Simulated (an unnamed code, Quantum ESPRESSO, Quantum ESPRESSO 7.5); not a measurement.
# The work function of V(100), 5 layers, one monolayer of Mg on hollow sites, level by level

Aim: the work function of each face of V(100), 5 layers, one monolayer of Mg on hollow sites, and how it moves with functional, pseudopotentials and boundary condition.

Calculated with Quantum ESPRESSO 7.5; plane-wave DFT, PBE, GBRV ultrasoft pseudopotentials (geometry and cross-check by the unnamed code with PAW datasets; geometry under PBE).

### Step 1. Starting point

The cell holds 6 atoms: 5 V and 1 Mg. Its edges and angles: a = 3.020 Å, b = 3.020 Å, c = 25.040 Å, α = 90.0°, β = 90.0°, γ = 90.0°. It derives from V. Vacuum lies along c.

This run has no spin polarisation, although V can carry a moment. A spin-polarised state was not tried and may lie lower.

### Step 2. Relaxation with the unnamed code

A relaxation in the unnamed code fixes the structure of this slab for the runs on it.

Input file input.yaml:

```yaml
crystal:
  lattice:
    - [3.02, 0.0, 0.0]
    - [0.0, 3.02, 0.0]
    - [0.0, 0.0, 25.04]
  atoms:
    - { symbol: V, position: [0.0, 0.0, 0.3314696486] }
    - { symbol: V, position: [0.5, 0.5, 0.3917731629] }
    - { symbol: V, position: [0.0, 0.0, 0.4520766773] }
    - { symbol: V, position: [0.5, 0.5, 0.5123801917] }
    - { symbol: V, position: [0.0, 0.0, 0.5726837061] }
    - { symbol: Mg, position: [0.5, 0.5, 0.6533842827] }
kpoints:
  mp_grid: { grid: [8, 8, 1] }
hamiltonian:
  xc: pbe
scf:
  occupations: { method: fermi_dirac, width: 0.1 }
  convergence: { dr2_threshold: 1.0e-08 }
efield:
  axis: 3
  dipole_correction: true
  ramp_position: 0.97
  ramp_width: 0.04
relax:
  f_tol: 0.01
  constraints: [{ sites: [0, 1, 2] }]
output:
  write_potential: true
  write_density: true
  volumetric_format: npy
```

Started as:

```
dft run input.yaml --threads 4 --pin off --max-ram 8192MiB --backend cpu --events-out ev --progress --plain --runs-dir out
```

Numbers of over 12 decimals in the logs are rounded to 6 here.

The log of the run:

```text
Engine: dft, aarch64-unknown-linux-gnu
Pseudopotentials: kind: paw
Pseudopotential: V, paw, valence charge 13, recommended cutoff 420 eV (normal), V.paw
Pseudopotential: Mg, paw, valence charge 10, recommended cutoff 420 eV (normal), Mg.paw
Functional definition: PBE
  parameter kappa = 0.804
  parameter beta = 0.066725
  exchange = pbe_x(kappa = kappa, mu = beta*pi^2/3)
  correlation = pbe_c(beta = beta)
Crystal: 6 atoms, lattice volume = 228.375 Å³
Basis set: ecut = 420 eV, 4403 PW (Γ), exchange–correlation on 48×48×360 points (8 copies of the dense FFT grid, shifted against one another)
Bands: 45, of which v1, the nominal top of the filled ones, is band 38 counted from 1 (37 counted from 0)
Symmetry: 8 space group operations
Space group: P4mm (ITA 99), of the structure as read, at distance tolerance 6.1e-5 Å
k-points: 15 of 64
Non-local potential: V, projectors of the file, l = 0: 3, l = 1: 2, l = 2: 3, l = 3: 1
Non-local potential: Mg, projectors of the file, l = 0: 3, l = 1: 2, l = 2: 1
PAW form: soft (Blöchl's): semilocal exchange-correlation on the pseudo side does not see the compensation charge
PAW one-centre angular grid: V, 590 points (default); XC on 64 Gauss nodes
PAW one-centre angular grid: Mg, 110 points (default); XC on 64 Gauss nodes
Initial density: superposition of atomic densities (neutral atoms: chi_scale 0, normalization atom), corrected by the library's trained network
Initial wavefunctions: pseudopotential atomic-orbital guess
Functional: x = pbe(κ = 0.804, μ = 0.219515), c = pbe(β = 0.066725)
SCF iter   1: F=—  HF=-16483.660572 eV  |F-HF|=—  |Δ(HF+E_count)|=         —  Δρ=3.12e-2  dr2=2.20e1  ethr=1.77e-3  p=0.037 e·Å  D=2.89e-2 V/Å  ΔV_dip=-0.72 eV  dr2_dipole=7.61e0  V_vac-E_F(+/−)=3.39/4.11 eV  ⟨swp⟩=8.5  Hψ=3043  notcnv=0
efield: sawtooth ramp at fractional position 0.9700 (set: `efield.ramp_position`, or a place that a band, a saddle search or an elastic batch's reference lends), width 0.0400; the density the first Hamiltonian is built on has a dipole p = 0.037 e·Å; the dipole correction subtracts the counter field D = 2.89e-2 V/Å, which shifts the + side's vacuum level by -0.72 eV against the − side's; the planar-averaged density in the ramp window peaks in size at 3.0e-5 e/Å³
preconditioner: auto → LDOS  [metal: Δε(μ)=0.042 eV  Ē_g=2.628 eV  σ=0.100 eV  W_gap=0.10  n_scr=46 (ndim 8)  ℏωp=12.8 eV  f_vac=0.535  D(μ)=9.43/eV (n_scr^D=80)  β→1.0]
SCF iter   2: F=—  HF=-16483.474776 eV  |F-HF|=—  |Δ(HF+E_count)|=   1.86e-1  Δρ=5.46e-3  dr2=2.73e-1  ethr=1.77e-3  p=0.022 e·Å  D=1.74e-2 V/Å  ΔV_dip=-0.44 eV  dr2_dipole=7.02e-2  V_vac-E_F(+/−)=3.28/3.72 eV  ⟨swp⟩=2.3  Hψ=853  notcnv=0
SCF iter   3: F=—  HF=-16483.478789 eV  |F-HF|=—  |Δ(HF+E_count)|=   4.01e-3  Δρ=2.61e-3  dr2=5.97e-2  ethr=3.64e-4  p=0.028 e·Å  D=2.22e-2 V/Å  ΔV_dip=-0.56 eV  dr2_dipole=1.49e-2  V_vac-E_F(+/−)=3.26/3.82 eV  ⟨swp⟩=2.0  Hψ=891  notcnv=0
SCF iter   4: F=—  HF=-16483.477253 eV  |F-HF|=—  |Δ(HF+E_count)|=   1.54e-3  Δρ=6.91e-4  dr2=2.59e-3  ethr=7.96e-5  p=0.029 e·Å  D=2.30e-2 V/Å  ΔV_dip=-0.58 eV  dr2_dipole=2.29e-4  V_vac-E_F(+/−)=3.24/3.81 eV  ⟨swp⟩=1.9  Hψ=771  notcnv=0
SCF iter   5: F=—  HF=-16483.477172 eV  |F-HF|=—  |Δ(HF+E_count)|=   8.07e-5  Δρ=2.16e-4  dr2=1.52e-4  ethr=3.45e-6  p=0.030 e·Å  D=2.37e-2 V/Å  ΔV_dip=-0.59 eV  dr2_dipole=3.03e-5  V_vac-E_F(+/−)=3.23/3.82 eV  ⟨swp⟩=2.1  Hψ=899  notcnv=0
SCF iter   6: F=—  HF=-16483.477185 eV  |F-HF|=—  |Δ(HF+E_count)|=   1.29e-5  Δρ=7.16e-5  dr2=2.54e-5  ethr=2.03e-7  p=0.031 e·Å  D=2.43e-2 V/Å  ΔV_dip=-0.61 eV  dr2_dipole=8.58e-6  V_vac-E_F(+/−)=3.22/3.83 eV  ⟨swp⟩=2.6  Hψ=946  notcnv=0
SCF iter   7: F=—  HF=-16483.477211 eV  |F-HF|=—  |Δ(HF+E_count)|=   2.60e-5  Δρ=4.14e-5  dr2=6.94e-6  ethr=3.39e-8  p=0.031 e·Å  D=2.47e-2 V/Å  ΔV_dip=-0.62 eV  dr2_dipole=2.01e-7  V_vac-E_F(+/−)=3.22/3.84 eV  ⟨swp⟩=2.7  Hψ=993  notcnv=0
SCF iter   8: F=—  HF=-16483.477257 eV  |F-HF|=—  |Δ(HF+E_count)|=   4.58e-5  Δρ=1.68e-5  dr2=1.21e-6  ethr=9.25e-9  p=0.031 e·Å  D=2.49e-2 V/Å  ΔV_dip=-0.62 eV  dr2_dipole=5.54e-11  V_vac-E_F(+/−)=3.22/3.84 eV  ⟨swp⟩=2.1  Hψ=870  notcnv=0
SCF iter   9: F=—  HF=-16483.477257 eV  |F-HF|=—  |Δ(HF+E_count)|=   3.53e-8  Δρ=4.12e-6  dr2=8.62e-8  ethr=1.61e-9  p=0.032 e·Å  D=2.50e-2 V/Å  ΔV_dip=-0.63 eV  dr2_dipole=2.34e-8  V_vac-E_F(+/−)=3.22/3.84 eV  ⟨swp⟩=2.3  Hψ=909  notcnv=0
SCF iter  10: F=—  HF=-16483.477257 eV  |F-HF|=—  |Δ(HF+E_count)|=   9.59e-8  Δρ=1.45e-6  dr2=1.38e-8  ethr=1.33e-11  p=0.032 e·Å  D=2.50e-2 V/Å  ΔV_dip=-0.63 eV  dr2_dipole=1.29e-9  V_vac-E_F(+/−)=3.22/3.84 eV  ⟨swp⟩=10.9  Hψ=4595  notcnv=0
SCF iter  11: F=-16483.477257 eV  HF=-16483.477257 eV  |F-HF|=3.01e-9  |Δ(HF+E_count)|=   2.59e-8  Δρ=8.40e-7  dr2=2.36e-9  ethr=1.33e-11  p=0.032 e·Å  D=2.50e-2 V/Å  ΔV_dip=-0.63 eV  dr2_dipole=2.17e-11  V_vac-E_F(+/−)=3.22/3.84 eV  ⟨swp⟩=9.6  Hψ=4057  notcnv=0
SCF 1 converged in 11 iterations: F = -16483.477257 eV  dr2 = 2.36e-9
  greatest PAW one-centre occupation: 1.000 electrons in one spin orbital (limit 2), on the Mg atom at site 5 (counted from 0), in its partial waves of l = 0
relax step   1: F+E_penalty+E_count = -16483.47725672 eV  Δ(F+E_penalty+E_count) = +0.000e0 eV  max|allowed force component| = 6.811e-1 eV/Å  Δτ_max = 0.0000 Å  (11 SCF iters, accepted)
Initial density: handed on by an earlier stage of this run
Initial wavefunctions: those handed on with the density
SCF iter   1: F=—  HF=-16483.655460 eV  |F-HF|=—  |Δ(HF+E_count)|=         —  Δρ=1.50e-2  dr2=2.88e0  ethr=3.10e-3  p=0.032 e·Å  D=2.50e-2 V/Å  ΔV_dip=-0.63 eV  dr2_dipole=9.75e-2  V_vac-E_F(+/−)=3.30/3.93 eV  ⟨swp⟩=4.5  Hψ=1665  notcnv=0
efield: sawtooth ramp at fractional position 0.9700 (set: `efield.ramp_position`, or a place that a band, a saddle search or an elastic batch's reference lends), width 0.0400; the density the first Hamiltonian is built on has a dipole p = 0.032 e·Å; the dipole correction subtracts the counter field D = 2.50e-2 V/Å, which shifts the + side's vacuum level by -0.63 eV against the − side's; the planar-averaged density in the ramp window peaks in size at 4.9e-6 e/Å³
preconditioner: auto → LDOS  [metal: Δε(μ)=0.021 eV  Ē_g=2.700 eV  σ=0.100 eV  W_gap=0.05  n_scr=46 (ndim 8)  ℏωp=12.8 eV  f_vac=0.545  D(μ)=9.21/eV (n_scr^D=72)  β→1.0]
SCF iter   2: F=—  HF=-16483.570632 eV  |F-HF|=—  |Δ(HF+E_count)|=   8.48e-2  Δρ=5.22e-3  dr2=7.45e-2  ethr=3.10e-3  p=0.038 e·Å  D=3.02e-2 V/Å  ΔV_dip=-0.76 eV  dr2_dipole=2.20e-6  V_vac-E_F(+/−)=3.10/3.85 eV  ⟨swp⟩=1.9  Hψ=818  notcnv=0
[...]
SCF iter   7: F=—  HF=-16483.583152 eV  |F-HF|=—  |Δ(HF+E_count)|=   2.50e-5  Δρ=3.92e-5  dr2=5.82e-6  ethr=4.91e-8  p=0.029 e·Å  D=2.28e-2 V/Å  ΔV_dip=-0.57 eV  dr2_dipole=4.35e-7  V_vac-E_F(+/−)=3.28/3.85 eV  ⟨swp⟩=2.3  Hψ=947  notcnv=0
SCF iter   8: F=—  HF=-16483.583189 eV  |F-HF|=—  |Δ(HF+E_count)|=   3.70e-5  Δρ=6.13e-6  dr2=2.08e-7  ethr=7.77e-9  p=0.029 e·Å  D=2.28e-2 V/Å  ΔV_dip=-0.57 eV  dr2_dipole=1.42e-8  V_vac-E_F(+/−)=3.28/3.85 eV  ⟨swp⟩=2.1  Hψ=947  notcnv=0
SCF iter   9: F=—  HF=-16483.583189 eV  |F-HF|=—  |Δ(HF+E_count)|=   1.94e-7  Δρ=2.99e-6  dr2=2.84e-8  ethr=2.77e-10  p=0.029 e·Å  D=2.28e-2 V/Å  ΔV_dip=-0.57 eV  dr2_dipole=7.03e-10  V_vac-E_F(+/−)=3.28/3.85 eV  ⟨swp⟩=2.8  Hψ=1063  notcnv=0
SCF iter  10: F=-16483.583189 eV  HF=-16483.583189 eV  |F-HF|=6.43e-9  |Δ(HF+E_count)|=   6.23e-8  Δρ=9.00e-7  dr2=2.87e-9  ethr=1.33e-11  p=0.029 e·Å  D=2.28e-2 V/Å  ΔV_dip=-0.57 eV  dr2_dipole=3.12e-10  V_vac-E_F(+/−)=3.28/3.85 eV  ⟨swp⟩=9.9  Hψ=4446  notcnv=0
SCF 3 converged in 10 iterations: F = -16483.583189 eV  dr2 = 2.87e-9
relax step   3: F+E_penalty+E_count = -16483.58318918 eV  Δ(F+E_penalty+E_count) = -1.707e-2 eV  max|allowed force component| = 9.216e-2 eV/Å  Δτ_max = 0.0830 Å  (10 SCF iters, accepted)
SCF iter   1: F=—  HF=-16483.585966 eV  |F-HF|=—  |Δ(HF+E_count)|=         —  Δρ=2.62e-3  dr2=1.31e-1  ethr=2.81e-3  p=0.029 e·Å  D=2.28e-2 V/Å  ΔV_dip=-0.57 eV  dr2_dipole=2.98e-2  V_vac-E_F(+/−)=3.27/3.84 eV  ⟨swp⟩=2.1  Hψ=1005  notcnv=0
efield: sawtooth ramp at fractional position 0.9700 (set: `efield.ramp_position`, or a place that a band, a saddle search or an elastic batch's reference lends), width 0.0400; the density the first Hamiltonian is built on has a dipole p = 0.029 e·Å; the dipole correction subtracts the counter field D = 2.28e-2 V/Å, which shifts the + side's vacuum level by -0.57 eV against the − side's; the planar-averaged density in the ramp window peaks in size at 3.7e-6 e/Å³
preconditioner: auto → LDOS  [metal: Δε(μ)=0.016 eV  Ē_g=2.689 eV  σ=0.100 eV  W_gap=0.04  n_scr=46 (ndim 8)  ℏωp=12.8 eV  f_vac=0.545  D(μ)=9.01/eV (n_scr^D=72)  β→1.0]
SCF iter   2: F=—  HF=-16483.584571 eV  |F-HF|=—  |Δ(HF+E_count)|=   1.39e-3  Δρ=9.78e-4  dr2=6.45e-3  ethr=1.74e-4  p=0.029 e·Å  D=2.30e-2 V/Å  ΔV_dip=-0.58 eV  dr2_dipole=1.90e-4  V_vac-E_F(+/−)=3.28/3.85 eV  ⟨swp⟩=1.0  Hψ=795  notcnv=0
SCF iter   3: F=—  HF=-16483.584480 eV  |F-HF|=—  |Δ(HF+E_count)|=   9.18e-5  Δρ=5.48e-4  dr2=1.49e-3  ethr=8.60e-6  p=0.029 e·Å  D=2.30e-2 V/Å  ΔV_dip=-0.58 eV  dr2_dipole=1.14e-5  V_vac-E_F(+/−)=3.27/3.85 eV  ⟨swp⟩=2.0  Hψ=881  notcnv=0
SCF iter   4: F=—  HF=-16483.584399 eV  |F-HF|=—  |Δ(HF+E_count)|=   8.02e-5  Δρ=1.67e-4  dr2=1.43e-4  ethr=1.98e-6  p=0.029 e·Å  D=2.30e-2 V/Å  ΔV_dip=-0.58 eV  dr2_dipole=9.24e-7  V_vac-E_F(+/−)=3.28/3.85 eV  ⟨swp⟩=2.0  Hψ=853  notcnv=0
SCF iter   5: F=—  HF=-16483.584399 eV  |F-HF|=—  |Δ(HF+E_count)|=   7.24e-7  Δρ=6.52e-5  dr2=1.96e-5  ethr=1.90e-7  p=0.029 e·Å  D=2.30e-2 V/Å  ΔV_dip=-0.57 eV  dr2_dipole=8.76e-7  V_vac-E_F(+/−)=3.28/3.85 eV  ⟨swp⟩=2.0  Hψ=889  notcnv=0
SCF iter   6: F=—  HF=-16483.584432 eV  |F-HF|=—  |Δ(HF+E_count)|=   3.37e-5  Δρ=1.74e-5  dr2=1.33e-6  ethr=2.62e-8  p=0.029 e·Å  D=2.30e-2 V/Å  ΔV_dip=-0.58 eV  dr2_dipole=9.66e-8  V_vac-E_F(+/−)=3.28/3.85 eV  ⟨swp⟩=2.1  Hψ=888  notcnv=0
SCF iter   7: F=—  HF=-16483.584474 eV  |F-HF|=—  |Δ(HF+E_count)|=   4.21e-5  Δρ=6.29e-6  dr2=1.56e-7  ethr=1.77e-9  p=0.029 e·Å  D=2.30e-2 V/Å  ΔV_dip=-0.58 eV  dr2_dipole=1.24e-8  V_vac-E_F(+/−)=3.28/3.85 eV  ⟨swp⟩=2.9  Hψ=1051  notcnv=0
SCF iter   8: F=—  HF=-16483.584474 eV  |F-HF|=—  |Δ(HF+E_count)|=   9.65e-8  Δρ=2.06e-6  dr2=2.03e-8  ethr=2.08e-10  p=0.029 e·Å  D=2.30e-2 V/Å  ΔV_dip=-0.58 eV  dr2_dipole=6.20e-10  V_vac-E_F(+/−)=3.27/3.85 eV  ⟨swp⟩=2.3  Hψ=913  notcnv=0
SCF iter   9: F=-16483.584474 eV  HF=-16483.584474 eV  |F-HF|=6.91e-10  |Δ(HF+E_count)|=   2.34e-8  Δρ=5.72e-7  dr2=1.24e-9  ethr=1.33e-11  p=0.029 e·Å  D=2.30e-2 V/Å  ΔV_dip=-0.58 eV  dr2_dipole=3.61e-10  V_vac-E_F(+/−)=3.27/3.85 eV  ⟨swp⟩=9.6  Hψ=4273  notcnv=0
SCF 4 converged in 9 iterations: F = -16483.584474 eV  dr2 = 1.24e-9
relax step   4: F+E_penalty+E_count = -16483.58447449 eV  Δ(F+E_penalty+E_count) = -1.285e-3 eV  max|allowed force component| = 7.480e-3 eV/Å  Δτ_max = 0.0286 Å  (9 SCF iters, accepted)
NSCF: frozen V_eff on 15 k-points
the band table was solved once a step of the walk had ended and its energy, with any forces and stress, was formed, with the checks that follow a solve (3018 applications of the Hamiltonian). They found nothing against the state; the energy, forces and stress were not computed again (output.eigenvalues in the input reference)
WARN: The output density's exchange-correlation potential varies sharply where the density is thin. Do not read a vacuum level from v_tot or v_xc, or from such a field of the output density. On a cell that repeats whose density bears no net charge and no dipole along the vacuum's axis use v_es (v_loc + v_h of the components); under efield.dipole_correction with no amplitude use v_es + v_field, which holds any externa [...]
SCF converged after 9 iterations
Free energy (F): -16483.584474 eV
Harris-Foulkes:  -16483.584474 eV  (|F-HF|=6.91e-10)
Internal energy: -16483.291691 eV  (E = F + TS)
E sigma→0 (E₀):  -16483.438083 eV
Entropy (-TS):   -0.292784 eV (-48.797 meV/atom)
Fermi energy:    3.420291 eV
Dipole field:    D = 0.023034 V/Å  (p = 0.029071 e·Å, saw-weighted, corrected)
Work function:   Φ+ = 3.2746 eV   Φ− = 3.8513 eV
Levels:          The Fermi level and band energies are counted from a zero that moves with the ramp; work functions are not
--- Per-component energies (eV) ---
  E_band       = -1961.872605
  E_kinetic    = 1750.207344
  E_local      = -103573.083218  (includes V_loc(G=0)·N_el)
  E_nonlocal   = -128.943733
  E_hartree    = 50932.748570
  E_xc         = -676.951330
  E_vxc        = -858.470798  (∫ρ·V_xc dr)
  E_paw        = -5856.694145  (= ΣΔE_a)
  E_vpaw       = -1017.676599  (= ΣTr[D̂ρ^β])
  E_aug_tail   = 0.001339  (compensation charges beyond the density's cutoff)
  E_efield     = 0.000335  (sawtooth field / dipole correction)
  E_vefield    = 0.596627  (∫n·V_field dr)
  E_ewald      = 41069.423146
  E_smearing   = -0.292784  (= −TS)
  E_closure    = 0.000000  (closes the sum)
  Σ components = -16483.584474   (vs F -16483.584474, Δ=0.00e0)
--- Forces (eV/Å), atoms counted from 1 ---
  atom   1  V      0.00000000     0.00000000     1.22948311
  atom   2  V      0.00000000     0.00000000    -0.98241714
  atom   3  V     -0.00000000     0.00000000    -0.24272791
  atom   4  V      0.00000000     0.00000000     0.00072403
  atom   5  V      0.00000000     0.00000000    -0.00747963
  atom   6  Mg     0.00000000     0.00000000     0.00241279
  max |Σ_I F_I| component: 4.75e-6 eV/Å
--- Band table (eV; the first three rows and the last of 15) ---
  k-point 0: bands = [... 34 lower, 3.6520, 3.6520, 3.7084, 3.8229, 3.8511, 3.8511, 4.0930, 4.0930, ... 3 higher]
  k-point 1: bands = [... 34 lower, 3.2899, 3.4315, 3.5060, 3.7697, 3.8247, 3.8844, 3.9473, 4.2041, ... 3 higher]
  k-point 2: bands = [... 34 lower, 2.9612, 3.0957, 3.3469, 3.4082, 3.6413, 3.8540, 4.4368, 4.4986, ... 3 higher]
  k-point 14: bands = [... 34 lower, 2.3987, 3.0462, 3.0462, 4.3043, 4.3043, 4.6677, 4.9589, 5.5950, ... 3 higher]
--- Relaxed structure (4 steps of the walk, 4 accepted, 0 SCFs on fresh bases) ---
  F+E_penalty+E_count = -16483.58447449 eV   max|allowed force component| = 7.480e-3 eV/Å
  atoms:
    - { symbol: V, position: [0.0, 0.0, 0.331470] }
    - { symbol: V, position: [0.500000, 0.500000, 0.391773] }
    - { symbol: V, position: [0.0, 0.0, 0.452077] }
    - { symbol: V, position: [0.500000, 0.500000, 0.512666] }
    - { symbol: V, position: [0, 0.0, 0.564520] }
    - { symbol: Mg, position: [0.500000, 0.500000, 0.643415] }
```

The job ended after 13 s (4 threads of Arm Neoverse V2, shared host; peak memory 0.6 GiB).

Relaxation path:

```
step  energy less that of the first step (eV)  largest force component (eV/Å)
   1                                   0.0000                          0.6811
   2                                  -0.0889                          0.4310
   3                                  -0.1059                          0.0922
   4                                  -0.1072                          0.0075
```

Forces are held to the 8 operations that the run works with; a distortion that breaks them can't arise in this run.

The atoms that moved most (Å):

```csv
atom,dx,dy,dz,length
Mg6,0.000,0.000,-0.250,0.250
V5,0.000,0.000,-0.204,0.204
V4,0.000,0.000,0.007,0.007
```

Final coordinates:

```cif
data_structure
_symmetry_space_group_name_H-M 'P 1'
_symmetry_Int_Tables_number 1
_cell_length_a 3.0200
_cell_length_b 3.0200
_cell_length_c 25.0400
_cell_angle_alpha 90.000
_cell_angle_beta 90.000
_cell_angle_gamma 90.000
_cell_volume 228.37
loop_
_atom_site_label
_atom_site_type_symbol
_atom_site_fract_x
_atom_site_fract_y
_atom_site_fract_z
_atom_site_occupancy
V1 V 0.00000 0.00000 0.33147 1
V2 V 0.50000 0.50000 0.39177 1
V3 V 0.00000 0.00000 0.45208 1
V4 V 0.50000 0.50000 0.51267 1
V5 V 0.00000 0.00000 0.56452 1
Mg6 Mg 0.50000 0.50000 0.64342 1
```

The relaxation lowers the energy by 18 meV an atom. Held were the atoms numbered 1, 2 and 3; the forces quoted are those on the free ones.

This step gave:

```
free energy                     : -16483.5845 eV
energy at zero smearing         : -16483.4381 eV
smearing term TS                : 0.2928 eV
Fermi energy                    : 3.420 eV
symmetry operations             : 8
work function of the upper face : 3.275 eV
work function of the lower face : 3.851 eV
dipole along the normal         : 0.02907 e·Å
```

(Part 1 of 6 ends here.)

[Logs are printed without paths, hosts, clocks, repeated set-up lines and the standing remarks that a program may print on its own settings, such as how far it seeks lower states.]

[Hosts, paths, dates, database ids (printed as entryN), source tags and the programs' standing remarks are cut or masked in the printed files.]

[Maps of the electrostatic potential energy from the unnamed code leave out the sawtooth potential of an applied field or a dipole correction, so their vacuum need not be flat; planar profiles and work functions include it.]
